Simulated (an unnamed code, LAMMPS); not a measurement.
# Ionic liquid BMIM+ TFSI- on graphene at 450 K (184 atoms): cost and accuracy of settings, part 2 of 3

Aim: see how far forces, energy and pressure of ionic liquid BMIM+ TFSI- on graphene at 450 K (184 atoms) move when the settings change, and what each change costs. A setting counts as converged where the r.m.s. difference of forces stays under 1 % of the r.m.s. force.

unnamed code; Kohn-Sham DFT, PBE+D4, PAW (set soft_2), plane waves.

The cell: 94 C, 9 N, 45 H, 6 S, 12 O and 18 F. The network of contacts between molecules at the start is that of the classical potential that made the cell.

So far. Step 4 (RPW86 exchange with PBE correlation+rVV10): Forces differ from the reference by 127 meV/Å r.m.s., 15 % of their size; the pressure by +1.6 GPa.

## (5) Functional r2SCAN+D4 (500 eV)

The meta-GGA r2SCAN uses the kinetic energy density as well as the density and its gradient. Besides, the cutoff goes from 420 to 500 eV.

This step: Kohn-Sham DFT, r2SCAN+D4, PAW (set soft_2), plane waves (unnamed code).

Input file input.yaml:

```yaml
crystal:
  lattice:
    - [9.84, 0.0, 0.0]
    - [0.0, 8.52169, 0.0]
    - [0.0, 0.0, 23.97922]
  atoms:
    [... the 184 atom lines of step 3 ...]
kpoints:
  mp_grid: { grid: [2, 2, 1] }
hamiltonian:
  xc: r2scan
  dispersion: d4
scf:
  occupations: { method: gaussian, width: 0.025 }
output:
  forces: true
  stress: true
  populations: true
  dos:
    method: { smearing: { sigma: 0.1 } }
    de: 0.1
    projected:
      site_lists:
        C: [C]
        F: [F]
        H: [H]
        "N": ["N"]
        O: [O]
        solid: [0, 1, 2, 3, 4, 5, 6, 7, 8, 9, 10, 11, 12, 13, 14, 15, 16, 17, 18, 19, 20, 21, 22, 23, 24, 25, 26, 27, 28, 29, 30, 31, 32, 33, 34, 35, 36, 37, 38, 39, 40, 41, 42, 43, 44, 45, 46, 47, 48, 49, 50, 51, 52, 53, 54, 55, 56, 57, 58, 59, 60, 61, 62, 63]
  eigenvalues: true
```

Command:

```console
dft run input.yaml --threads 4 --pin off --max-ram 8192MiB --backend cpu --events-out ev --progress --plain --runs-dir out
```

Numbers of over 12 decimals in the logs are rounded to 6 here.

Output:

```text
Engine: dft, aarch64-unknown-linux-gnu
Pseudopotentials: kind: paw
Pseudopotential: C, paw, valence charge 4, recommended cutoff 500 eV (meta_gga), C.paw
Pseudopotential: N, paw, valence charge 5, recommended cutoff 500 eV (meta_gga), N.paw
Pseudopotential: H, paw, valence charge 1, recommended cutoff 500 eV (meta_gga), H.paw
Pseudopotential: S, paw, valence charge 6, recommended cutoff 500 eV (meta_gga), S.paw
Pseudopotential: O, paw, valence charge 6, recommended cutoff 500 eV (meta_gga), O.paw
Pseudopotential: F, paw, valence charge 7, recommended cutoff 500 eV (meta_gga), F.paw
Functional definition: r2SCAN
  parameter k0 = 0.174
  parameter k1 = 0.065
  parameter a1 = 4.9479
  exchange = r2scan_x(k0 = k0, k1 = k1, a1 = a1)
  correlation = r2scan_c
Crystal: 184 atoms, lattice volume = 2010.740 Å³
Basis set: ecut = 500 eV, 51047 PW (Γ), exchange–correlation on 288×256×720 points (64 copies of the dense FFT grid, shifted against one another)
Bands: 534, of which v1, the nominal top of the filled ones, is band 350 counted from 1 (349 counted from 0)
Symmetry: 1 space group operations
Space group: P1 (ITA 1), of the structure as read, at distance tolerance 1.3e-4 Å
k-points: 4
Non-local potential: C, projectors of the file, l = 0: 2, l = 1: 2, l = 2: 1
Non-local potential: N, projectors of the file, l = 0: 2, l = 1: 2, l = 2: 1
Non-local potential: H, projectors of the file, l = 0: 2, l = 1: 1
Non-local potential: S, projectors of the file, l = 0: 2, l = 1: 2, l = 2: 2
Non-local potential: O, projectors of the file, l = 0: 2, l = 1: 2, l = 2: 1
Non-local potential: F, projectors of the file, l = 0: 2, l = 1: 2, l = 2: 1
PAW form: soft (Blöchl's): semilocal exchange-correlation on the pseudo side does not see the compensation charge
PAW frozen core: C, regenerated for the run's functional (the file was generated under x = pbe(κ = 0.804, μ = 0.219515), c = pbe(β = 0.066725))
PAW frozen core: N, regenerated for the run's functional (the file was generated under x = pbe(κ = 0.804, μ = 0.219515), c = pbe(β = 0.066725))
PAW frozen core: S, regenerated for the run's functional (the file was generated under x = pbe(κ = 0.804, μ = 0.219515), c = pbe(β = 0.066725))
PAW frozen core: O, regenerated for the run's functional (the file was generated under x = pbe(κ = 0.804, μ = 0.219515), c = pbe(β = 0.066725))
PAW frozen core: F, regenerated for the run's functional (the file was generated under x = pbe(κ = 0.804, μ = 0.219515), c = pbe(β = 0.066725))
PAW one-centre angular grid: C, 302 points (default); XC on 239 of its mesh's 2573 points in the sphere
PAW one-centre angular grid: N, 302 points (default); XC on 160 Gauss nodes
PAW one-centre angular grid: H, 302 points (default); XC on 160 Gauss nodes
PAW one-centre angular grid: S, 302 points (default); XC on 160 Gauss nodes
PAW one-centre angular grid: O, 302 points (default); XC on 160 Gauss nodes
PAW one-centre angular grid: F, 302 points (default); XC on 160 Gauss nodes
Initial density: superposition of atomic densities (neutral atoms: chi_scale 0, normalization atom), corrected by the library's trained network
Initial wavefunctions: pseudopotential atomic-orbital guess
Functional: x = r2scan, c = r2scan; τ floored in thin density (d = 2e-4 eV/Å³)
SCF iter   1: F=—  HF=-54654.967992 eV  |F-HF|=—  |Δ(HF+E_count)|=         —  Δρ=9.78e-3  dr2=2.25e0  dr2_τ=2.38e1  ethr=1.77e-3  ⟨swp⟩=18.5  Hψ=15168  notcnv=9  reapply=2
preconditioner: auto → Resta (q_TF=auto, 2.288 Å⁻¹)  ε∞=2.7  [insulator: Δε(μ)=0.912 eV  Ē_g=16.234 eV  σ=0.025 eV  W_gap=1.00  n_scr=396 (ndim 8)  ℏωp=21.1 eV  f_vac=0.230  D(μ)=0.00/eV (n_scr^D=0)  ε∞_Penn≈2.7]
SCF iter   2: F=—  HF=-54655.674896 eV  |F-HF|=—  |Δ(HF+E_count)|=   7.07e-1  Δρ=4.99e-3  dr2=3.68e-1  dr2_τ=5.17e-2  ethr=3.21e-4  ⟨swp⟩=12.8  Hψ=7045  notcnv=3  defer=59
SCF iter   3: F=—  HF=-54655.639642 eV  |F-HF|=—  |Δ(HF+E_count)|=   3.53e-2  Δρ=2.04e-3  dr2=9.06e-2  dr2_τ=4.60e-3  ethr=5.26e-5  ⟨swp⟩=11.2  Hψ=6715  notcnv=7  defer=86
SCF iter   4: F=—  HF=-54655.624102 eV  |F-HF|=—  |Δ(HF+E_count)|=   1.55e-2  Δρ=6.21e-4  dr2=1.29e-2  dr2_τ=1.18e-3  ethr=1.29e-5  ⟨swp⟩=13.8  Hψ=6641  notcnv=6  defer=57
SCF iter   5: F=—  HF=-54655.624496 eV  |F-HF|=—  |Δ(HF+E_count)|=   3.94e-4  Δρ=3.84e-4  dr2=3.58e-3  dr2_τ=3.69e-4  ethr=1.84e-6  ⟨swp⟩=9.0  Hψ=5111  notcnv=0  defer=71
SCF iter   6: F=—  HF=-54655.624639 eV  |F-HF|=—  |Δ(HF+E_count)|=   1.43e-4  Δρ=1.38e-4  dr2=4.43e-4  dr2_τ=4.13e-5  ethr=5.12e-7  ⟨swp⟩=6.5  Hψ=4263  notcnv=0  defer=62
SCF iter   7: F=—  HF=-54655.626065 eV  |F-HF|=—  |Δ(HF+E_count)|=   1.43e-3  Δρ=7.34e-5  dr2=1.04e-4  dr2_τ=1.26e-5  ethr=6.33e-8  ⟨swp⟩=5.0  Hψ=4702  notcnv=0  defer=49
iter 8 solved again at ethr=1.36e-9 eV; its pass at ethr=1.48e-8 eV (dr2=9.54e-6 eV) is discarded
SCF iter   8: F=—  HF=-54655.626087 eV  |F-HF|=—  |Δ(HF+E_count)|=   2.20e-5  Δρ=2.12e-5  dr2=9.65e-6  dr2_τ=7.13e-7  ethr=1.36e-9  ⟨swp⟩=3.2  Hψ=7652  notcnv=0  defer=33
SCF iter   9: F=—  HF=-54655.626102 eV  |F-HF|=—  |Δ(HF+E_count)|=   1.51e-5  Δρ=1.59e-5  dr2=4.41e-6  dr2_τ=5.25e-7  ethr=1.36e-9  ⟨swp⟩=5.2  Hψ=4495  notcnv=0  defer=32
SCF iter  10: F=—  HF=-54655.626104 eV  |F-HF|=—  |Δ(HF+E_count)|=   1.20e-6  Δρ=5.19e-6  dr2=5.34e-7  dr2_τ=6.35e-8  ethr=6.29e-10  ⟨swp⟩=5.0  Hψ=4025  notcnv=0  defer=28
SCF iter  11: F=-54655.626104 eV  HF=-54655.626104 eV  |F-HF|=2.15e-7  |Δ(HF+E_count)|=   5.63e-7  Δρ=1.80e-6  dr2=8.33e-8  dr2_τ=5.53e-9  ethr=7.63e-11  ⟨swp⟩=5.0  Hψ=4240  notcnv=0  defer=20
the search or the solves at the SCF's close seem to have found levels that the self-consistency loop had missed (the run counts 1). By its estimate they hold under 1e-12 electrons; where the run keeps them, the occupations were computed again with them
SCF 1 converged in 11 iterations: F = -54655.626104 eV  dr2 = 8.33e-8
  Residual-converged pass: ⟨swp⟩=3.0  Hψ=3761  notcnv=0  max |occ|·‖R‖ = 6.3e-6 eV (tolerance 6.7e-6 eV)  dr2=8.50e-8  dr2_τ=5.77e-9  dr2_onsite=1.87e-9  max |Δocc| = 2.4e-154
[...]
```

Elapsed: 24 min, on 4 threads of Arm Neoverse V2, shared host; peak memory 7.6 GiB.

The run was cut off at the time limit after its SCF cycle had converged; no result of it is taken.

## (6) Γ point alone

Dropping to Γ tests how far the cell itself samples the zone.

This step: Kohn-Sham DFT, PBE+D4, PAW (set soft_2), plane waves (unnamed code).

Edit input.yaml of step 5 so:

```diff
@@ -8,5 +8,5 @@
 kpoints:
-  mp_grid: { grid: [2, 2, 1] }
+  mp_grid: { grid: [1, 1, 1] }
 hamiltonian:
-  xc: r2scan
+  xc: pbe
   dispersion: d4
@@ -19,3 +19,3 @@
   dos:
-    method: { smearing: { sigma: 0.1 } }
+    method: { smearing: { sigma: 0.15 } }
     de: 0.1
```

Output:

```text
[...]
Crystal: 184 atoms, lattice volume = 2010.740 Å³
Basis set: ecut = 420 eV, 39297 PW (Γ), exchange–correlation on 144×120×324 points (8 copies of the dense FFT grid, shifted against one another)
Bands: 534, of which v1, the nominal top of the filled ones, is band 350 counted from 1 (349 counted from 0)
Symmetry: 1 space group operations
[...]
k-points: 1
[...]
SCF iter   1: F=—  HF=-54522.742835 eV  |F-HF|=—  |Δ(HF+E_count)|=         —  Δρ=6.48e-3  dr2=1.36e0  ethr=1.77e-3  ⟨swp⟩=5.0  Hψ=2253  notcnv=0  defer=152
[...]
SCF iter  11: F=-54522.276738 eV  HF=-54522.276738 eV  |F-HF|=2.64e-8  |Δ(HF+E_count)|=   3.82e-8  Δρ=1.85e-6  dr2=7.76e-8  ethr=1.43e-11  ⟨swp⟩=16.0  Hψ=3538  notcnv=0
SCF 1 converged in 11 iterations: F = -54522.276738 eV  dr2 = 7.76e-8
[...]
SCF converged after 11 iterations
Free energy (F): -54522.276738 eV
[...]
Internal energy: -54522.276738 eV  (E = F + TS)
E sigma→0 (E₀):  -54522.276738 eV
Fermi energy:    3.575167 eV
[...]
--- Forces (eV/Å), atoms counted from 1 ---
  atom   1  C     -0.01939858     1.11100810     0.01154013
  atom   2  C     -0.00039383    -1.09353844     0.00101348
  atom   3  C      0.00387396     1.12644160     0.00430614
  atom   4  C     -0.01476864    -1.06376247     0.03307587
  atom   5  C     -0.02221157     1.13444177     0.19482016
  atom   6  C      0.00598543    -1.09238978     0.11220010
  atom   7  C     -0.00214102     1.09626772     0.01549308
  atom   8  C     -0.02060339    -1.09899460    -0.00786688
  atom   9  C      0.02120826     1.11253194     0.01709874
  atom  10  C      0.02213767    -1.08107107     0.01875911
  atom  11  C      0.02845224     1.11568400     0.02580756
  atom  12  C      0.01861716    -1.07677223    -0.01197526
  atom  13  C      0.00095029     1.14144577     0.05238850
  atom  14  C      0.01640592    -1.08417083     0.04260774
[...]
atom 183  F     -0.43993228    -0.72305350    -0.16120290
  atom 184  F      0.02770108    -0.73528497     1.20087602
  max |Σ_I F_I| component: 2.66e-4 eV/Å
--- Stress (GPa, compression-positive) ---
       -1.311796      -0.261380      -0.146840
       -0.261380       4.345970      -0.465605
       -0.146839      -0.465605       1.375644
  P = ⅓ Tr σ = 1.4699 GPa (14.699 kbar)
--- Band table (eV) ---
[...]
--- Löwdin populations: 184 sites ---
  site symbol       q [e]
     0      C      3.9631
     1      C      3.9707
     2      C      3.9673
[...]
183      F      7.2283
  spilling = 0.012951 (of n_electrons = 700.000000)
```

The job ended after 50 s (4 threads; peak memory 3 GiB).

Forces differ from the reference by 386 meV/Å r.m.s., 45 % of their size, far over a tolerance of 1 %; the energy by +14 meV/atom and the pressure by +0.20 GPa. The setting is coarser than the default on purpose.

## (7) Support functions low

With localised support functions most steps grow linearly with size, though the diagonalisation grows faster unless the density matrix is cut; this run measures error and cost at this size.

This step: Kohn-Sham DFT, PBE+D4, PAW (set soft_2), localised support functions (low) (unnamed code).

input.yaml, the sections that differ from step 6:

```yaml
kpoints:
  mp_grid: { grid: [2, 2, 1] }
scf:
  occupations: { method: gaussian, width: 0.025 }
  eigensolver: { kind: { support_functions: { accuracy: low } } }
  mixing: { beta: 0.2 }
  max_iter: 150
output:
  forces: true
  stress: true
  eigenvalues: true
# crystal, hamiltonian: as in step 6
```

Output:

```text
Warning: scf.eigensolver.kind.support_functions: disabling space-group detection — the functions' gradient is summed over unrotated k-points, so no spatial operation reduces the k-mesh or symmetrises the density; time reversal is kept, so that k and −k are solved as one point where they differ and the mesh holds both, and exact exchange and, on two spinor components, a DFT+U term hold to it where the run has them: [...]
settings of this run that can trade accuracy for cost: scf.eigensolver.kind.support_functions; scf.eigensolver.kind.support_functions.accuracy: low [...]
Engine: dft, aarch64-unknown-linux-gnu
Pseudopotentials: kind: paw
Pseudopotential: C, paw, valence charge 4, recommended cutoff 420 eV (normal), C.paw
Pseudopotential: N, paw, valence charge 5, recommended cutoff 420 eV (normal), N.paw
Pseudopotential: H, paw, valence charge 1, recommended cutoff 420 eV (normal), H.paw
Pseudopotential: S, paw, valence charge 6, recommended cutoff 420 eV (normal), S.paw
Pseudopotential: O, paw, valence charge 6, recommended cutoff 420 eV (normal), O.paw
Pseudopotential: F, paw, valence charge 7, recommended cutoff 420 eV (normal), F.paw
[... 5 lines on functional and potentials left out ...]
Crystal: 184 atoms, lattice volume = 2010.740 Å³
Basis set: ecut = 420 eV, 39297 PW (Γ), exchange–correlation on 150×120×360 points (8 copies of the dense FFT grid, shifted against one another)
Bands: 420, of which v1, the nominal top of the filled ones, is band 350 counted from 1 (349 counted from 0)
Symmetry: 1 space group operations
k-points: 4
[... 13 lines on functional and potentials left out ...]
Initial density: superposition of atomic densities (chi_scale 0.1, normalization cell), built separately for each of the 8 bonded fragments (scf.initial_density.interfragment_charge_transfer: auto; true builds it for the cell as a whole; a typed value also counts as a typed key of the start: scf.initial_density.chi_scale says what that changes, if anything)
Initial wavefunctions: pseudopotential atomic-orbital guess
Functional: x = pbe(κ = 0.804, μ = 0.219515), c = pbe(β = 0.066725)
SCF iter   1: F=—  HF=-54560.956417 eV  |F-HF|=—  |Δ(HF+E_count)|=         —  Δρ=1.17e-1  dr2=4.23e2  ethr=1.00e-1
preconditioner: auto → Resta (q_TF=auto, 2.288 Å⁻¹)  ε∞=10.8  [insulator: Δε(μ)=0.048 eV  Ē_g=13.386 eV  σ=0.025 eV  W_gap=0.78  n_scr=396 (ndim 8)  ℏωp=20.9 eV  f_vac=0.144  D(μ)=22.36/eV (n_scr^D=84)  ε∞_Penn≈3.4]
SCF iter   2: F=—  HF=-54605.721634 eV  |F-HF|=—  |Δ(HF+E_count)|=    4.48e1  Δρ=1.01e-1  dr2=2.25e2  ethr=6.04e-2
SCF iter   3: F=—  HF=-54581.844945 eV  |F-HF|=—  |Δ(HF+E_count)|=    2.39e1  Δρ=7.94e-2  dr2=1.53e2  ethr=3.21e-2  κ⁻¹=1.0e0(r=1)
SCF iter   4: F=—  HF=-54531.766331 eV  |F-HF|=—  |Δ(HF+E_count)|=    5.01e1  Δρ=3.06e-2  dr2=2.92e1  ethr=2.18e-2  κ⁻¹=6.0e-4(r=2)
SCF iter   5: F=—  HF=-54527.028458 eV  |F-HF|=—  |Δ(HF+E_count)|=    4.74e0  Δρ=2.23e-2  dr2=1.28e1  ethr=4.17e-3  κ⁻¹=2.9e-4(r=3)
SCF iter   6: F=—  HF=-54526.173471 eV  |F-HF|=—  |Δ(HF+E_count)|=   8.55e-1  Δρ=1.17e-2  dr2=5.88e0  ethr=1.82e-3  κ⁻¹=7.5e-5(r=4)
SCF iter   7: F=—  HF=-54525.811943 eV  |F-HF|=—  |Δ(HF+E_count)|=   3.62e-1  Δρ=8.27e-3  dr2=2.00e0  ethr=8.40e-4  κ⁻¹=1.0e-5(r=5)
SCF iter   8: F=—  HF=-54525.698287 eV  |F-HF|=—  |Δ(HF+E_count)|=   1.14e-1  Δρ=5.29e-3  dr2=9.90e-1  ethr=2.86e-4  κ⁻¹=9.4e-6(r=6)
SCF iter   9: F=—  HF=-54525.696844 eV  |F-HF|=—  |Δ(HF+E_count)|=   1.44e-3  Δρ=2.87e-3  dr2=3.24e-1  ethr=1.41e-4  κ⁻¹=3.5e-6(r=7)
SCF iter  10: F=—  HF=-54525.741092 eV  |F-HF|=—  |Δ(HF+E_count)|=   4.42e-2  Δρ=2.35e-3  dr2=2.57e-1  ethr=4.63e-5  κ⁻¹=5.6e-6(r=7)
[...]
SCF iter  19: F=—  HF=-54525.745793 eV  |F-HF|=—  |Δ(HF+E_count)|=   1.06e-3  Δρ=1.15e-4  dr2=3.63e-4  ethr=1.10e-7  κ⁻¹=8.6e-5(r=7)
SCF iter  20: F=—  HF=-54525.746758 eV  |F-HF|=—  |Δ(HF+E_count)|=   9.66e-4  Δρ=6.63e-5  dr2=1.87e-4  ethr=5.19e-8  κ⁻¹=5.1e-5(r=7)
SCF iter  21: F=—  HF=-54525.747661 eV  |F-HF|=—  |Δ(HF+E_count)|=   9.03e-4  Δρ=5.10e-5  dr2=1.47e-4  ethr=2.68e-8  κ⁻¹=1.6e-5(r=7)
SCF iter  22: F=—  HF=-54525.748459 eV  |F-HF|=—  |Δ(HF+E_count)|=   7.98e-4  Δρ=4.65e-5  dr2=5.55e-5  ethr=2.10e-8  κ⁻¹=5.8e-4(r=7)
```

Wall time 5 min (4 threads); peak memory 4.3 GiB.

Residual by cycle:

cycle, log10 residual and a bar from the least value:
```
        1        2.6 ##############################
        3        2.2 ############################
        5        1.1 #######################
        7        0.3 ####################
        9       -0.5 ################
       11       -1.1 ##############
       12       -1.3 #############
       14       -1.9 ##########
       16       -2.6 #######
       18       -3.1 #####
       20       -3.7 ##
       22       -4.3
```

The run was cut off at its time limit.

After 22 cycles the residual stands at 5.6e-5.

The session had allowed this step about 5 min.

Runs without a result: functional r2SCAN+D4 (500 eV) (cut at the time limit); support functions low (cut at the time limit).

## (8) Cost against change

Each row is set against the plane-wave reference (Kohn-Sham DFT, PBE+D4, PAW (set soft_2), plane waves; r.m.s. force component 0.856 eV/Å). Energies are set beside the reference only for runs with its functional, potentials and electron count. Times are for 4 threads of Arm Neoverse V2, shared host. The reference's time includes grids, which some other runs skip.

| run | Δ force, r.m.s. (meV/Å) | share of r.m.s. force (%) | Δ energy (meV/atom) | Δ pressure (GPa) | cycles | time | host memory (GiB) |
| --- | --- | --- | --- | --- | --- | --- | --- |
| reference | - | - | - | - | 11 | 5 min | 6.4 |
| rPW86 exchange with PBE correlation+rVV10 | 127 | 14.8 | - | 1.55 | 12 | 5.1 min | 7.0 |
| Γ point alone | 386 | 45.1 | 14.5 | 0.205 | 11 | 50 s | 3.0 |

(Part 2 of 3 ends here.)

[Logs are printed without paths, hosts, clocks, repeated set-up lines and the standing remarks that a program may print on its own settings, such as how far it seeks lower states.]

[Hosts, paths, dates, database ids (printed as entryN), source tags and the programs' standing remarks are cut or masked in the printed files.]
